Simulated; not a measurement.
# A ladder of settings on Σ7 (111) twist boundary in a Pd-Ir solid solution (84 atoms)

Aim: see how far forces, energy and pressure of Σ7 (111) twist boundary in a Pd-Ir solid solution (84 atoms) move when the settings change, and what each change costs. A setting counts as converged where the r.m.s. difference of forces stays under 1 % of the r.m.s. force.

Program: an electronic-structure code. Level of theory: Kohn-Sham DFT, PBE, PAW (set soft_2), plane waves. Results are calculated unless marked as measured.

Most raw output is cut from this account.

## Step 1: Starting point

The cell holds 84 atoms: 44 Pd and 40 Ir. Cell: a = 7.232 Å, b = 7.232 Å, c = 27.381 Å, α = 90.0°, β = 90.0°, γ = 120.0°. It derives from Pd and Ir. Fcc Pd lattice (a = 3.8655 Å, the value set for the mixture); two grains turned against each other by 81.79 deg about [111]; 1 x 1 coincidence cells, 2 lattice periods a grain, two boundaries a cell, upper grain shifted by [0, 0] of the boundary cell and opened by 0.3 Å, one atom of each pair nearer than 2.05 Å removed; 40 of 84 Pd sites given to Ir at random (lattice constant by Vegard's rule between Pd and Ir); not relaxed, displaced by a Gaussian of 0.02 Å. Regions: lower grain, 42 atoms (22 Pd and 20 Ir); upper grain, 42 atoms (20 Ir and 22 Pd).

Limits known from the start: The host structure and its lattice constant were typed by rule, without a check against the phase diagram. Spin–orbit coupling is left out, which matters for the levels of the heavy elements.

## Step 2: Plane-wave single point

This run is the reference for what follows, at a cutoff of 420 eV.

Contents of input.yaml:

```yaml
crystal:
  lattice:
    - [7.23169, 0.0, 0.0]
    - [-3.61584, 6.26283, 0.0]
    - [0.0, 0.0, 27.38097]
  atoms:
    - { symbol: Pd, position: [0.85841, 0.28521, 0.99978] }
    - { symbol: Ir, position: [0.80823, 0.05085, 0.08139] }
    - { symbol: Pd, position: [0.71284, 0.56927, 0.00063] }
    - { symbol: Pd, position: [0.95469, 0.76447, 0.08106] }
    - { symbol: Pd, position: [0.43112, 0.14497, 0.00026] }
    - { symbol: Ir, position: [0.66418, 0.33198, 0.08255] }
    - { symbol: Ir, position: [0.90591, 0.5226, 0.16273] }
    - { symbol: Pd, position: [0.61265, 0.09189, 0.16313] }
[... 72 atom lines left out ...]
    - { symbol: Pd, position: [0.99961, 0.99604, 0.74426] }
    - { symbol: Ir, position: [0.23359, 0.04374, 0.8259] }
    - { symbol: Pd, position: [0.18819, 0.23894, 0.90684] }
    - { symbol: Ir, position: [0.47799, 0.09659, 0.90667] }
kpoints:
  mp_grid: { grid: [3, 3, 1] }
hamiltonian:
  xc: pbe
scf:
  occupations: { method: fermi_dirac, width: 0.1 }
output:
  forces: true
  stress: true
  populations: true
  dos:
    method: { smearing: { sigma: 0.1 } }
    de: 0.1
    projected:
      site_lists:
        Ir: [Ir]
        Pd: [Pd]
        lower_grain: [0, 1, 2, 3, 4, 5, 6, 7, 8, 9, 10, 11, 12, 13, 14, 15, 16, 17, 18, 19, 20, 21, 22, 23, 24, 25, 26, 27, 28, 29, 30, 31, 32, 33, 34, 35, 36, 37, 38, 39, 40, 41]
        upper_grain: [42, 43, 44, 45, 46, 47, 48, 49, 50, 51, 52, 53, 54, 55, 56, 57, 58, 59, 60, 61, 62, 63, 64, 65, 66, 67, 68, 69, 70, 71, 72, 73, 74, 75, 76, 77, 78, 79, 80, 81, 82, 83]
  eigenvalues: true
  write_density: true
  write_potential: true
  volumetric_format: npy
```

On the command line:

```
> dft run input.yaml --threads 8 --pin off --max-ram 15872MiB --backend cpu --events-out ev --progress --plain --runs-dir out
```

Run time: 7.4 min. Hardware: 8 threads of Arm Neoverse V1, shared host; peak memory 7.8 GiB.

The program notes that it cut back its work space to fit the memory limit.

The run gave:

| Quantity | Value |
| --- | --- |
| free energy | -784204.9018 eV |
| free energy per atom | -9335.7726 eV/atom |
| SCF cycles | 10 |
| pressure | 3.531 GPa |
| r.m.s. force component | 0.4921 eV/Å |
| longest force | 1.66 eV/Å |
| Fermi energy | 22.09 eV |
| levels partly filled by over 2 per cent | 220 |
| spilling of the projection | 0.01819 |

The r.m.s. force component of 0.49 eV/Å and the pressure of 3.5 GPa set the scale for the differences below.

## Step 3: Cutoff 300 eV

The basis is cut, and this run measures the price in accuracy. It goes from 420 to 300 eV.

input.yaml: that of step 2 with these lines changed.

```diff
@@ -18,3 +18,3 @@
   dos:
-    method: { smearing: { sigma: 0.1 } }
+    method: { smearing: { sigma: 0.08 } }
     de: 0.1
@@ -27,4 +27,3 @@
   eigenvalues: true
-  write_density: true
-  write_potential: true
-  volumetric_format: npy
+basis:
+  ecutwfc: "300 eV"
```

The job ended after 4.6 min (8 threads; peak memory 7.3 GiB; 34 min of CPU time).

The program notes that the cutoff lies under the one recommended for these potentials.

Forces differ from the reference by 15 meV/Å r.m.s., 3.0 % of their size, over a tolerance of 1 %; the energy by +176 meV/atom and the pressure by -0.26 GPa. The setting is coarser than the default on purpose.

## Step 4: Accuracy low

The program's preset is set to low. The cutoff stays at 420 eV, so this doesn't test the plane-wave basis.

input.yaml: that of step 3 with these lines changed.

```diff
@@ -18,3 +18,3 @@
   dos:
-    method: { smearing: { sigma: 0.08 } }
+    method: { smearing: { sigma: 0.15 } }
     de: 0.1
@@ -27,3 +27,2 @@
   eigenvalues: true
-basis:
-  ecutwfc: "300 eV"
+accuracy: low
```

Wall time 6.7 min (8 threads); peak memory 7.8 GiB.

Forces differ from the reference by 0.004 meV/Å r.m.s., 8.0e-4 % of their size, well within a tolerance of 1 %.

## Step 5: Cutoff 350 eV

The basis is cut, and this run measures the price in accuracy. It goes from 420 to 350 eV.

input.yaml: that of step 4 with these lines changed.

```diff
@@ -18,3 +18,3 @@
   dos:
-    method: { smearing: { sigma: 0.15 } }
+    method: { smearing: { sigma: 0.1 } }
     de: 0.1
@@ -27,2 +27,3 @@
   eigenvalues: true
-accuracy: low
+basis:
+  ecutwfc: "350 eV"
```

Wall time 5.5 min (8 threads); peak memory 8.1 GiB.

Forces differ from the reference by 0.88 meV/Å r.m.s., 0.18 % of their size, well within a tolerance of 1 %; the energy by +9.4 meV/atom and the pressure by -0.070 GPa.

## Step 6: Γ point alone

Dropping to Γ tests how far the cell itself samples the zone.

input.yaml: that of step 5 with these lines changed.

```diff
@@ -8,3 +8,3 @@
 kpoints:
-  mp_grid: { grid: [3, 3, 1] }
+  mp_grid: { grid: [1, 1, 1] }
 hamiltonian:
@@ -18,3 +18,3 @@
   dos:
-    method: { smearing: { sigma: 0.1 } }
+    method: { smearing: { sigma: 0.15 } }
     de: 0.1
@@ -27,3 +27 @@
   eigenvalues: true
-basis:
-  ecutwfc: "350 eV"
```

The job ended after 31 s (8 threads; peak memory 2.8 GiB; 3.9 min of CPU time).

Forces differ from the reference by 187 meV/Å r.m.s., 38 % of their size, far over a tolerance of 1 %; the energy by +60 meV/atom and the pressure by +0.11 GPa. The setting is coarser than the default on purpose.

## Step 7: All settings compared

Differences are against the plane-wave reference (Kohn-Sham DFT, PBE, PAW (set soft_2), plane waves), whose r.m.s. force component is 0.492 eV/Å. Energies are set beside the reference only for runs with its functional, potentials and electron count. The program adds a Pulay correction for the finite basis to its stress, so pressure follows the cutoff otherwise than in a code without one. Times are for 8 threads of Arm Neoverse V1, shared host. The reference's time includes grids, which some other runs skip.

```tsv
run	Δ force, r.m.s. (meV/Å)	share of r.m.s. force (%)	Δ energy (meV/atom)	Δ pressure (GPa)	cycles	time	host memory (GiB)
reference	-	-	-	-	10	7.4 min	7.8
cutoff 300 eV	14.8	3.01	176	-0.261	10	4.6 min	7.3
accuracy low	0.004	8.0e-4	0	0	10	6.7 min	7.8
cutoff 350 eV	0.882	0.179	9.36	-0.0698	10	5.5 min	8.1
Γ point alone	187	38.0	60.4	0.110	10	31 s	2.8
```

## Step 8: The reference in detail

With the settings judged, the reference run is read for its physics.

Neighbours are counted within 3.18 Å (Pd-Pd), 3.18 Å (Pd-Ir), 3.18 Å (Ir-Ir).

Length of the force by element and coordination:

```tsv
element	coordination	atoms	mean length of the force (eV/Å)	spread	least	most
Ir	all	40	0.908	0.355	0.343	1.66
Ir	10	7	0.981	0.243	0.617	1.37
Ir	11	6	1.16	0.492	0.344	1.66
Ir	12	27	0.834	0.311	0.343	1.47
Pd	all	44	0.639	0.338	0.184	1.56
Pd	10	5	0.771	0.161	0.581	1.04
Pd	11	6	1.12	0.288	0.726	1.56
Pd	12	33	0.531	0.277	0.184	1.53
```

By region:

```tsv
region	atoms	mean length of the force (eV/Å)
lower grain	42	0.811
upper grain	42	0.723
```

States in the cell by windows of 1 eV, zero at the Fermi level; the larger projections on atomic orbitals stand beside the total:

```tsv
from (eV)	to (eV)	total	lower grain	upper grain	Pd d	Ir d	Ir s
-18	-10	0.0	0.0	0.0	0.0	0.0	0.0
-10	-9	0.4	0.2	0.2	0.0	0.0	0.4
-9	-8	5.1	2.4	2.5	0.1	0.1	4.6
-8	-7	11.4	5.5	5.5	0.9	0.9	9.0
-7	-6	51.8	26.0	24.4	16.8	19.5	13.7
-6	-5	118.0	56.4	57.8	55.6	52.0	5.9
-5	-4	111.9	55.0	54.5	64.0	42.8	2.2
-4	-3	156.4	76.3	75.5	92.3	55.2	4.0
-3	-2	124.5	59.1	59.9	70.1	45.7	3.0
-2	-1	115.4	55.2	55.4	60.8	47.0	2.7
-1	0	110.5	53.0	53.3	46.7	57.1	2.5
0	1	84.7	40.2	40.1	23.0	54.0	3.2
1	2	25.2	8.5	8.7	3.3	9.7	4.2
2	3	23.1	5.4	5.2	1.9	4.8	3.9
3	4	20.5	3.3	3.3	1.0	2.7	2.7
4	5	16.8	1.8	1.9	0.5	1.5	1.7
```

The stored curve holds about 805 of the 1472 electrons; the rest, give or take the few that broadening carries across the Fermi level, lie in deeper levels below its range.

The levels nearest the highest filled one (over half full), pooled over k-points and spins:

```tsv
level less the highest filled one (eV)	occupation
-0.0159	1.08
-0.0109	1.06
-0.0085	1.05
-0.0067	1.04
0	1.01
0	1.01
0.0028	0.992
0.0119	0.946
0.0132	0.94
0.0138	0.937
0.0156	0.928
0.0197	0.908
```

Planar average of the electrostatic potential energy along the normal, with the Fermi level as zero, after a running mean with a triangular window 4 Å wide at its base:

```tsv
height (Å)	potential energy (eV)
0.0	-10.05
0.7	-10.72
1.6	-10.86
2.3	-10.93
3.1	-11.03
3.9	-11.22
4.7	-11.40
5.4	-11.40
6.3	-11.40
7.0	-11.26
7.8	-10.87
8.6	-10.62
9.3	-10.57
10.1	-10.77
10.8	-10.72
11.7	-9.46
12.4	-8.78
13.3	-9.39
14.0	-10.48
14.8	-10.96
15.5	-11.17
16.4	-11.12
17.1	-10.80
18.0	-10.47
18.7	-10.30
19.4	-10.26
20.3	-10.38
21.0	-10.59
21.8	-11.00
22.5	-11.35
23.4	-11.57
24.1	-11.61
25.0	-10.71
25.7	-9.32
26.5	-8.90
27.2	-9.82
```

Valence density in the cb plane at fractional x = 0.581, with atoms of Pd and Ir within 0.2 Å of it. It is the smooth field of the valence electrons, not physical close to the nuclei.

Values in e/Å³, 10 rows by 16 columns, each cell a mean:
```
 1  0  0  0  7  3  0  0  0  0  2  8  1  0  0  2
 0  0  2  1  2  1  0  0  1  2  1  3  0  0  0  4
 0  1 10  2  0  0  0  0  5  8  0  0  0  0  0  1
 0  0  4  1  0  0  1  1  2  4  0  0  0  1  0  0
 1  0  0  0  0  0  6  5  0  0  0  0  1  7  2  1
 2  0  0  0  1  0  4  4  0  0  0  1  1  4  1  0
 1  0  1  0  3  2  0  0  0  1  1  4  0  0  0  0
 0  0  0  0  3  1  1  1  0  0  1  3  1  1  0  0
 3  0  1  0  0  0  2  2  1  1  0  0  0  3  1  0
 4  0  1  0  2  1  1  1  1  1  1  2  0  1  0  0
```
Columns run along c (16.0 Å, from fractional 0.42 to 1.00 of the cell), rows up along b (7.2 Å). Atoms in or near the plane, at fractional coordinates: Pd at (0.50, 0.72), Pd at (0.66, 0.52), Pd at (0.74, 0.72), Ir at (0.91, 0.52).

Electrostatic potential energy in the cb plane at fractional x = 0.581, with atoms of Pd and Ir within 0.2 Å of it. With pseudopotentials it is smooth inside the atoms' cores, unlike the true potential.

Ten even steps from '0' (-39 eV) to '9' (25 eV), each cell a mean:
```
24799999999767898423699999999756799999999841
00589999999999995000279999999999999999999841
00489999999999984000279999999999999987789974
01589989999999996200489999999999999852358998
46898546899999998655799766899999999720037999
89985101589999999989998422589999999720037999
99984000489999999999997301489999999852358999
88985102689999999888998422589999999987789999
67998656899777998767899766899877899999999999
67999888998534798656899999999644699999999999
78999888997323699878999988998533589998899998
99998656898545799999999755798644699987789986
99996212689878999999997412589877899988899863
89986102699999999988997311489999999998899852
78997434799888999878998534699888999999999975
88999878998545799888999877898533699988899998
99999999996101589999999999996200279976689999
99999999985100489999999999996100179875579998
88999999997312699888999999997300389987789864
```
Columns run along c (16.0 Å, from fractional 0.00 to 0.58 of the cell; values clipped at the 3rd and 97th percentile), rows up along b (7.2 Å). Atoms in or near the plane, at fractional coordinates: Pd at (0.16, 0.09), Ir at (0.00, 0.86), Ir at (0.25, 0.86), Pd at (0.50, 0.72).

Forces differ by site in this geometry: Pd atoms with 11 neighbours bear 1.1 eV/Å on average, against 0.53 eV/Å for those with 12. Within 0.4 eV of the Fermi level the largest share is Ir d (61 % of the projected weight).

## Step 9: Structure statistics

These statistics describe the geometry on which the runs were made.

Density 16.6 g/cm³, 14.76 Å³ an atom.

Pair distribution functions g(r), in bins of 0.1 Å:

```tsv
r (Å)	total	Pd-Pd	Pd-Ir	Ir-Ir
2.45	0.00	0.00	0.00	0.00
2.55	0.08	0.00	0.08	0.19
2.65	2.47	1.57	2.99	2.41
2.75	15.00	14.80	15.80	13.50
2.85	0.24	0.51	0.14	0.15
2.95	0.32	0.35	0.26	0.42
3.05	0.06	0.00	0.12	0.00
3.15	0.00	0.00	0.00	0.00
3.25	0.08	0.00	0.16	0.00
3.35	0.22	0.27	0.10	0.44
3.45	0.12	0.00	0.19	0.10
3.55	0.04	0.00	0.09	0.00
3.65	0.23	0.23	0.17	0.37
3.75	0.02	0.00	0.00	0.09
3.85	3.53	3.57	3.50	3.56
3.95	0.49	0.66	0.47	0.32
4.05	0.19	0.13	0.24	0.15
4.15	0.14	0.23	0.03	0.28
4.25	0.06	0.00	0.06	0.14
4.35	0.04	0.11	0.03	0.00
4.45	0.11	0.10	0.09	0.19
4.55	0.03	0.00	0.03	0.06
4.65	1.58	1.78	1.72	1.02
4.75	8.96	8.48	9.33	8.73
4.85	0.48	0.70	0.33	0.52
4.95	0.24	0.29	0.21	0.25
5.05	0.28	0.20	0.22	0.49
5.15	0.03	0.00	0.04	0.05
5.25	0.28	0.33	0.26	0.27
5.35	0.26	0.25	0.27	0.26
5.45	3.76	3.29	4.18	3.40
5.55	0.50	0.53	0.51	0.45
5.65	0.21	0.22	0.19	0.23
5.75	0.29	0.34	0.25	0.30
5.85	0.26	0.15	0.28	0.36
5.95	0.14	0.09	0.20	0.07
6.05	2.19	2.21	2.05	2.48
6.15	3.72	3.85	3.87	3.25
6.25	0.20	0.18	0.19	0.25
6.35	0.28	0.28	0.28	0.28
6.45	0.20	0.20	0.15	0.33
6.55	0.07	0.10	0.07	0.06
6.65	1.13	1.10	1.12	1.17
6.75	0.82	0.90	0.79	0.79
```

Neighbours by pair of elements; one cutoff, the widest of the pairs' first minima of g(r), serves all pairs of this metal:

```tsv
pair A-B	cutoff (Å)	bonds	mean length (Å)	spread (Å)	shortest (Å)	B about A	A about B
Pd-Pd	3.18	127	2.74	0.046	2.66	5.77	5.77
Pd-Ir	3.18	258	2.74	0.048	2.59	5.86	6.45
Ir-Ir	3.18	101	2.74	0.054	2.59	5.05	5.05
```

How many atoms have how many bonded neighbours:

```tsv
element	mean	10	11	12
Ir	11.5	7	6	27
Pd	11.6	5	6	33
```

Bond length by coordination (bonds to H left out):

```tsv
element	coordination	atoms	mean bond length (Å)
Ir	10	7	2.72
Ir	11	6	2.76
Ir	12	27	2.74
Pd	10	5	2.72
Pd	11	6	2.76
Pd	12	33	2.74
```

First main peaks of g(r), for some of the pairs, lie near 2.74 Å (Pd-Pd), 2.73 Å (Pd-Ir) and 2.73 Å (Ir-Ir). Counting bonds as in the table, 68 % of Ir atoms have 12 and 75 % of Pd atoms have 12 bonded neighbours.

The surroundings of Pd52, which has 10 bonded neighbours where the commonest count for Pd is 12, nearest first, numbered as they follow in the input and with coordinates relative to it.

```tsv
atom	x	y	z	distance (Å)	bonds	Fx	Fy	Fz (eV/Å)
Pd52	0.00	0.00	0.00	0.00	10	-0.30	-0.04	-0.50
Ir35	-0.04	0.60	-2.52	2.59	10	1.21	-0.53	-0.37
Pd57	1.51	0.30	2.24	2.72	12	0.21	-0.19	-0.23
Ir67	-0.57	-1.47	2.22	2.72	12	0.41	-0.85	0.58
Pd46	2.06	1.79	0.03	2.73	10	0.05	-0.40	-0.96
Ir56	2.57	-0.92	-0.03	2.73	10	0.00	0.24	-1.04
Pd66	-2.06	-1.79	-0.02	2.73	12	-0.21	0.33	-0.95
Ir43	0.46	-2.70	-0.04	2.74	11	0.57	0.13	-0.32
Ir53	-1.05	1.18	2.24	2.74	12	-0.35	0.16	-0.83
Pd44	-0.53	2.70	-0.01	2.76	11	-0.31	-0.28	-0.59
Ir49	-2.63	0.92	0.02	2.79	11	-0.12	0.14	-0.29
```

The column of bonds counts only the pairs Pd-Pd within 3.18 Å, Pd-Ir within 3.18 Å, Ir-Ir within 3.18 Å; other neighbours, such as metal atoms beside each other in a compound, aren't counted, and periodic images can show an atom twice.

## Step 10: Results

- free energy per atom: -9335.7726 eV/atom
- density: 16.57 g/cm³
- pressure: 3.531 GPa
- r.m.s. force component: 0.4921 eV/Å
- wall time of the 5 DFT runs: 25 min

No finished run tests a higher cutoff or a denser k-mesh on its own, so convergence there is open, and in a cell without a clear gap sampling can be the largest error. Of the numerical variants, accuracy low (8.0e-4 %) and cutoff 350 eV (0.18 %) stay within 1 % of the reference; cutoff 300 eV (3.0 %) and Γ point alone (38 %) lie over 1 %.

220 levels are partly filled, by over 2 % (on the run's k-points), as in a metal. Forces differ by site in this geometry: Pd atoms with 11 neighbours bear 1.1 eV/Å on average, against 0.53 eV/Å for those with 12. Counting bonds as in the table, 68 % of Ir atoms have 12 and 75 % of Pd atoms have 12 bonded neighbours.

**Limits.** The geometry was built by rule, was displaced at random and isn't relaxed at this level: its force components are 0.49 eV/Å r.m.s. The pressure of 3.5 GPa belongs to a cell and atoms that aren't relaxed at this level.

[Logs are printed without paths, hosts, clocks, repeated set-up lines and the standing remarks that a program may print on its own settings, such as how far it seeks lower states.]

[Hosts, paths, dates, database ids (printed as entryN), source tags and the programs' standing remarks are cut or masked in the printed files.]
